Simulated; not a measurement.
# Barriers and T(E) in SiC/AlN/NbC, part 3 of 5

Is SiC/AlN/NbC a contact for electrons or for holes? The semiconductor is SiC zinc blende(111), undoped, with its far face capped by hydrogen, and the metal is NbC rock salt(111), with AlN wurtzite(0001) between them (whole bilayers). After relaxation the nearest pair at the metal is Nb–Al at 2.98 Å, at a slant. The common net has a side of 3.114 Å, which strains the semiconductor by +0.5 %, the layer between by -0.5 % and the metal by -2.1 %, against typed lattice constants near PBE's. The first steps treat the bulk crystals alone.

PBE DFT, plane waves, PAW files (the session's first sound run).

So far. Step 4 (Relaxation): The largest force component on a free atom ends at 0.021 eV/Å. At one or more of this run's solves the program warned of density in the dipole ramp over its bound, where dipole, forces and levels can be off.

### 5. T(E) from the semiconductor into the metal, atomic planes in the barrier 4, gap between the electrodes 7.42 Å

This step: PBE DFT, plane waves, PAW files; ballistic transmission by layer matching between semi-infinite leads.

System of this step: SiC/AlN/NbC. The cell holds 32 atoms: 13 C, 7 Si, 2 N, 2 Al, 7 Nb and 1 H. Cell: a = 3.114 Å, b = 3.114 Å, c = 53.950 Å, α = 90.0°, β = 90.0°, γ = 120.0°. Regions: left electrode, 14 atoms (7 C and 7 Si); barrier, 4 atoms (2 N and 2 Al); right electrode, 13 atoms (7 Nb and 6 C). Vacuum lies along c.

The semiconductor is one lead and the metal the other. The lead's open channels mark its band edges against the Fermi level.

Contents of input.yaml:

```yaml
crystal:
  lattice:
    - [3.114, 0.0, 0.0]
    - [-1.557, 2.6968031074, 0.0]
    - [0.0, 0.0, 53.9499600916]
  atoms:
    - { symbol: C, position: [0.66666667, 0.33333333, 0.1501391287] }
    - { symbol: Si, position: [0.0, 0.0, 0.1617902084] }
    - { symbol: C, position: [0.0, 0.0, 0.1969592589] }
    - { symbol: Si, position: [0.33333333, 0.66666667, 0.2086103386] }
    - { symbol: C, position: [0.33333333, 0.66666667, 0.2437793891] }
    - { symbol: Si, position: [0.66666667, 0.33333333, 0.2554304688] }
    - { symbol: C, position: [0.66666667, 0.33333333, 0.2905995193] }
    - { symbol: Si, position: [0.0, 0.0, 0.302250599] }
    - { symbol: C, position: [0.0, 0.0, 0.3374196495] }
    - { symbol: Si, position: [0.33333333, 0.66666667, 0.3490707292] }
    - { symbol: C, position: [0.33333333, 0.66666667, 0.3842397797] }
    - { symbol: Si, position: [0.66666667, 0.33333333, 0.3958908594] }
    - { symbol: C, position: [0.66666667, 0.33333333, 0.4313933467] }
    - { symbol: Si, position: [0.0, 0.0, 0.4420238568] }
    - { symbol: "N", position: [0.0, 0.0, 0.475780914] }
    - { symbol: Al, position: [0.33333333, 0.66666667, 0.4879488988] }
    - { symbol: "N", position: [0.33333333, 0.66666667, 0.5227260976] }
    - { symbol: Al, position: [0.0, 0.0, 0.5354882817] }
    - { symbol: Nb, position: [0.33333333, 0.66666667, 0.5795416543] }
    - { symbol: C, position: [0.66666667, 0.33333333, 0.6023036391] }
    - { symbol: Nb, position: [0.0, 0.0, 0.6271174877] }
    - { symbol: C, position: [0.33333333, 0.66666667, 0.6514307525] }
    - { symbol: Nb, position: [0.66666667, 0.33333333, 0.6757440173] }
    - { symbol: C, position: [0.0, 0.0, 0.7000572821] }
    - { symbol: Nb, position: [0.33333333, 0.66666667, 0.7243705469] }
    - { symbol: C, position: [0.66666667, 0.33333333, 0.7486838117] }
    - { symbol: Nb, position: [0.0, 0.0, 0.7729970765] }
    - { symbol: C, position: [0.33333333, 0.66666667, 0.7973103413] }
    - { symbol: Nb, position: [0.66666667, 0.33333333, 0.8216236061] }
    - { symbol: C, position: [0.0, 0.0, 0.8459368709] }
    - { symbol: Nb, position: [0.33333333, 0.66666667, 0.8702501357] }
    - { symbol: H, position: [0.66666667, 0.33333333, 0.1297498643] }
kpoints:
  mp_grid: { grid: [12, 12, 1] }
scf:
  occupations: { method: fermi_dirac, width: 0.1 }
  max_iter: 150
hamiltonian:
  xc: pbe
efield:
  axis: 3
  dipole_correction: true
output:
  transmission:
    kmesh: [18, 18]
    e_range: [-2.5, 2.5]
    de: 0.05
    leads: [[5, 7], [24, 26]]
  dos: { projected: true, e_range: [-6, 5], de: 0.05 }
  write_potential: true
  write_density: true
  volumetric_format: npy
  elf: true
```

The run is started by

```console
> dft run input.yaml --threads 4 --pin off --max-ram 10240MiB --backend cpu --events-out ev --progress --plain --runs-dir out
```

Numbers of over 12 decimals in the logs are rounded to 6 here.

Log:

```text
[...]
Crystal: 32 atoms, lattice volume = 453.063 Å³
Basis set: ecut = 420 eV, 8785 PW (Γ)
Bands: 126, of which v1, the nominal top of the filled ones, is band 94 counted from 1 (93 counted from 0)
Symmetry: 6 space group operations
[...]
k-points: 19 of 144 (time reversal used)
[...]
SCF iter   1: F=—  HF=-41451.446443 eV  |F-HF|=—  |Δ(HF+E_count)|=         —  Δρ=6.83e-3  dr2=1.50e1  ethr=1.77e-3  p=-0.077 e·Å  D=-3.06e-2 V/Å  ΔV_dip=1.65 eV  dr2_dipole=9.66e0  V_vac-E_F(+/−)=4.58/2.92 eV  ⟨swp⟩=10.1  Hψ=13052  notcnv=0  defer=72
[...]
SCF iter  22: F=-41451.178746 eV  HF=-41451.178746 eV  |F-HF|=4.64e-8  |Δ(HF+E_count)|=   1.68e-8  Δρ=2.20e-6  dr2=5.69e-8  ethr=5.32e-11  p=-0.086 e·Å  D=-3.42e-2 V/Å  ΔV_dip=1.84 eV  dr2_dipole=3.76e-9  V_vac-E_F(+/−)=4.59/2.76 eV  ⟨swp⟩=23.2  Hψ=14511  notcnv=0
[...]
SCF 1 converged in 22 iterations: F = -41451.178746 eV  dr2 = 5.69e-8
[...]
transmission: 174 of 1739 steps passed
transmission: 350 of 1739 steps passed
[...]
transmission: 1739 of 1739 steps passed
WARN: The output density's exchange-correlation potential varies sharply where the density is thin. Do not read a vacuum level from v_tot or v_xc, or from such a field of the output density. On a cell that repeats whose density bears no net charge and no dipole along the vacuum's axis use v_es (v_loc + v_h of the components); under efield.dipole_correction with no amplitude use v_es + v_field, which holds any externa [...]
SCF converged after 22 iterations
Free energy (F): -41451.178746 eV
[...]
Internal energy: -41450.958567 eV  (E = F + TS)
E sigma→0 (E₀):  -41451.068656 eV
Entropy (-TS):   -0.220179 eV (-6.881 meV/atom)
Fermi energy:    9.975784 eV
Dipole field:    D = -0.034141 V/Å  (p = -0.085482 e·Å, saw-weighted, corrected)
Work function:   Φ+ = 4.5858 eV (in doubt: plateau slope 9.5e-2 eV/Å)   Φ− = 2.7584 eV
[...]
--- Band table (eV; the first three rows and the last of 19) ---
  k-point 0: bands = [... 90 lower, 8.9120, 8.9120, 9.4987, 9.4987, 9.5248, 9.8947, 9.8947, 10.0268, ... 28 higher]
  k-point 1: bands = [... 90 lower, 8.7283, 9.0960, 9.1574, 9.4344, 9.5359, 9.7245, 10.0786, 10.1037, ... 28 higher]
  k-point 2: bands = [... 90 lower, 8.5162, 8.9612, 9.2312, 9.5611, 9.5660, 9.9171, 10.0175, 10.3376, ... 28 higher]
  k-point 18: bands = [... 90 lower, 9.3359, 9.5423, 10.9077, 10.9638, 10.9845, 11.1827, 11.4011, 11.4635, ... 28 higher]
--- Transmission ---
  basis      : 73 plane waves across, 47 finite elements along
  points     : 37, standing for a mesh of 18 x 18
  energies   : 101 from -2.500000 to 2.500000 eV about the Fermi level, 0.050000 eV apart; the leads are filled to 0.000000 eV, and channels, transmission and decay are at 0.000000 eV
  crystal 0  : C1Si1, at the sites [5, 7], period 2.5259 Å, over 15.16 Å; its Hamiltonian steps by up to 126.8 meV: too much for a lead, lay more layers or, if its atoms are ordered, name the step of that order
    offset         : up to 0.0000 Å between an atom of the period and one for which it stands
    channels       : 2.777778e-2 a spin
    conductance    : none, the energies end too early or step too widely for 300 K: set another output.transmission.e_range or a lower de, or, where they end at an eighth of basis.ecutwfc, a higher one
    slowest decay  : 0.0685 /Å at (0.4444, 0.0556)
  crystal 1  : Nb1C1, at the sites [24, 26], period 2.6234 Å, over 14.43 Å; its Hamiltonian steps by up to 12.7 meV
[...]
channels       : 1.129630e0 a spin
[...]
slowest decay  : 0.1011 /Å at (0.3333, 0.2778)
  junction   : crystal 0 to crystal 1, 16.94 to 38.95 Å
    transmission   : 1.966671e-5 a spin
[...]
```

Run time: 3.3 min. Hardware: 4 threads of Arm Neoverse V2, shared host; peak memory 2.2 GiB.

In the SCF lines HF is the Harris–Foulkes energy and dr2 the Hartree energy of the density residual, in eV; the loop may stop once dr2 is under the threshold and the program's other checks hold. Hψ counts applications of the Hamiltonian.

Numbers from this step:

```
free energy                                         : -41451.1787 eV
Fermi energy                                        : 9.976 eV
level to which the leads are filled                 : 0 eV from the Fermi level
transmission at the Fermi level (a spin, zone mean) : 1.97e-5
channels of the lower lead                          : 0.02778
channels of the upper lead                          : 1.130
potential step in the lower lead                    : 126.8 meV
potential step in the upper lead                    : 12.7 meV
```

One spin. The transmission, zone mean by energy, zero at the Fermi level:

```tsv
energy (eV)	transmission, zone mean
-2.400	0.00435
-2.200	0.00477
-2.000	0.00706
-1.800	0.00583
-1.600	0.00294
-1.400	0
-1.200	0
-1.000	0
-0.800	0
-0.600	0
-0.400	0
-0.200	0
0.000	2.0e-5
0.200	5.0e-5
0.400	6.1e-4
0.600	0.00286
0.800	0.0748
1.000	0.0198
1.200	0.0171
1.400	0.0208
1.600	0.0405
1.800	0.0564
2.000	0.0915
2.100	0.111
2.200	0.109
2.350	0.111
2.400	0.0959
```

One spin. Open channels, zone mean against energy, zero at the Fermi level:

```tsv
energy (eV)	lower lead	upper lead
-2.50	0.972	0.704
-2.35	0.75	0.537
-2.25	0.657	0.426
-2.10	0.472	0.444
-1.95	0.398	0.315
-1.80	0.287	0.352
-1.70	0.157	0.333
-1.55	0.0401	0.404
-1.40	0	0.543
-1.30	0	0.562
-1.15	0	0.676
-1.00	0	0.787
-0.90	0	0.880
-0.75	0	0.917
-0.60	0	0.892
-0.45	0	1.08
-0.35	0	1.08
-0.20	0	1.15
-0.05	0.00926	1.17
0.00	0.0278	1.13
0.05	0.0278	1.17
0.20	0.0648	1.31
0.35	0.120	1.37
0.45	0.120	1.40
0.60	0.176	1.38
0.75	0.213	1.47
0.90	0.231	1.60
1.00	0.306	1.75
1.15	0.306	1.71
1.30	0.343	1.71
1.40	0.398	1.64
1.55	0.472	1.71
1.70	0.528	1.84
1.80	0.565	1.97
1.95	0.602	2.27
2.10	0.639	2.06
2.25	0.75	1.93
2.35	0.806	1.72
2.50	0.898	1.56
```

Transmission over k1 and k2. At 0.0000 eV from the Fermi level.

Ten even steps from '0' (0.00 × 1e-4) to '9' (9.74 × 1e-4):
```
090000000900000000
000000000000000000
000000000000000000
000000000000000000
000000000000000000
000000000000000000
000000000000000000
000000000000000000
190000000000000009
000000000000000000
000000000000000000
000000000000000000
000000000000000000
000000000000000000
000000000000000000
000000000000000000
000000000900000009
100000000100000000
```
Columns: k1 (b1) from -0.5 to 0.444; rows upwards: k2 (b2) from -0.5 to 0.444.

Projected DOS an atom over height of the atomic layer and energy from the Fermi level. Layers: H C Si C Si C Si C Si C Si C Si C Si N Al N Al Nb C Nb C Nb C Nb C Nb C Nb C Nb; projections on atoms miss part of the total, and the computed bands can run out at the top of the range; a column is the mean of 2 neighbouring layers, the last of those left over.

Ten even steps from '_' (0.00 states/eV) to '@' (1.69 states/eV), each cell a mean:
```
__________________::..________..
__..............__--............
..::........::....::::::....::::
__..::::::..::::::::++%%%%%%**++
________..........--++==--==++==
____..__..........==++++++++**++
______________..__--==========##
__________________----::------==
__________________==::------::--
__________________::..::::::..--
__________________::..::..::..**
__________________............++
__________________..____......--
..________________--............
..........______..**..__________
::------::::__________..........
::----::----::__......::::::::--
..--::--------..--::==------==++
..--------::--::----@@@@@@@@@@**
..::----------==--::####******==
::::::::::::::====..--::::::--::
::..::::::::::==--..::::::::::..
```
Columns: height of the atomic layer (Å) from 7.55 to 46.3 (not evenly spaced); rows upwards: energy from the Fermi level (eV) from -6 to 5.

Valence density in the ca plane at fractional y = 0.667, with atoms of Si and C and Al and N and Nb within 0.2 Å of it. It is the smooth field of the valence electrons, not physical close to the nuclei.

Ten even steps from '0' (0.0 e/Å³) to '9' (1.8 e/Å³), each cell a mean:
```
00000000000000000000123431112221000111111124
00000000000000000000124431112221000111111124
00000000000000000000012221011222111222210112
00000000000000000000001110001221123465310001
00000000000000000000000000001110135898410000
00000000000000000000000000001100136998410000
00000000000000000000000100001221123576310000
00000000000000000000012211011222111233210112
```
Columns run along c (16.0 Å, from fractional 0.00 to 0.30 of the cell), rows up along a (3.1 Å). Atoms in or near the plane, at fractional coordinates: Si at (0.21, 0.33), C at (0.24, 0.33).

Electrostatic potential energy in the ca plane at fractional y = 0.667, with atoms of Si and C and Al and N and Nb within 0.2 Å of it. With pseudopotentials it is smooth inside the atoms' cores, unlike the true potential.

Values in eV, 5 rows by 16 columns, each cell a mean:
```
  6   9   9  11   2   4   5  -1   8   8   9   8   0   9   8   8
  8   8   3   9   4   7   7   3   8   3   6   8   4   8  -2   3
 10  -5 -35  -4 -21  10  11   9   7  -5  -3 -21   1   4 -42 -22
 10 -10 -45 -11 -34  10  11  10   6  -4  -3 -35  -3   3 -50 -28
  9   5  -7   7   2   8   9   6   8  -2   2   4   5   7 -15  -4
```
Columns run along c (16.0 Å, from fractional 0.31 to 0.61 of the cell; values clipped at the 3rd and 97th percentile), rows up along a (3.1 Å). Atoms in or near the plane, at fractional coordinates: Si at (0.35, 0.33), C at (0.38, 0.33), Al at (0.49, 0.33), N at (0.52, 0.33), Nb at (0.58, 0.33).

ELF in the ca plane at fractional y = 0.667, with atoms of Si and C and Al and N and Nb within 0.2 Å of it. It is the smooth field of the valence electrons, not physical close to the nuclei.

Values, 5 rows by 16 columns, each cell a mean:
```
0.00 0.00 0.00 0.00 0.00 0.04 0.35 0.54 0.89 0.42 0.59 0.51 0.14 0.44 0.35 0.75
0.00 0.00 0.00 0.00 0.00 0.02 0.20 0.38 0.74 0.31 0.60 0.56 0.37 0.70 0.34 0.56
0.00 0.00 0.00 0.00 0.00 0.00 0.02 0.07 0.21 0.10 0.38 0.35 0.77 0.62 0.31 0.12
0.00 0.00 0.00 0.00 0.00 0.00 0.01 0.03 0.10 0.07 0.29 0.31 0.81 0.46 0.30 0.05
0.00 0.00 0.00 0.00 0.00 0.01 0.09 0.24 0.56 0.23 0.57 0.53 0.55 0.78 0.33 0.39
```
Columns run along c (16.0 Å, from fractional 0.00 to 0.30 of the cell), rows up along a (3.1 Å). Atoms in or near the plane, at fractional coordinates: Si at (0.21, 0.33), C at (0.24, 0.33).

The semiconductor's channels close between -1.55 and -0.15 eV. In the worse lead the potential repeats within 127 meV, which the program flags as too much for a lead, so a field runs through the lead, as a polar stacking gives, or the lead is short. At one or more of this run's solves the program warned of density in the dipole ramp over its bound, where dipole, forces and levels can be off.

(Part 3 of 5 ends here.)

[Logs are printed without paths, hosts, clocks, repeated set-up lines and the standing remarks that a program may print on its own settings, such as how far it seeks lower states.]

[Hosts, paths, dates, database ids (printed as entryN), source tags and the programs' standing remarks are cut or masked in the printed files.]
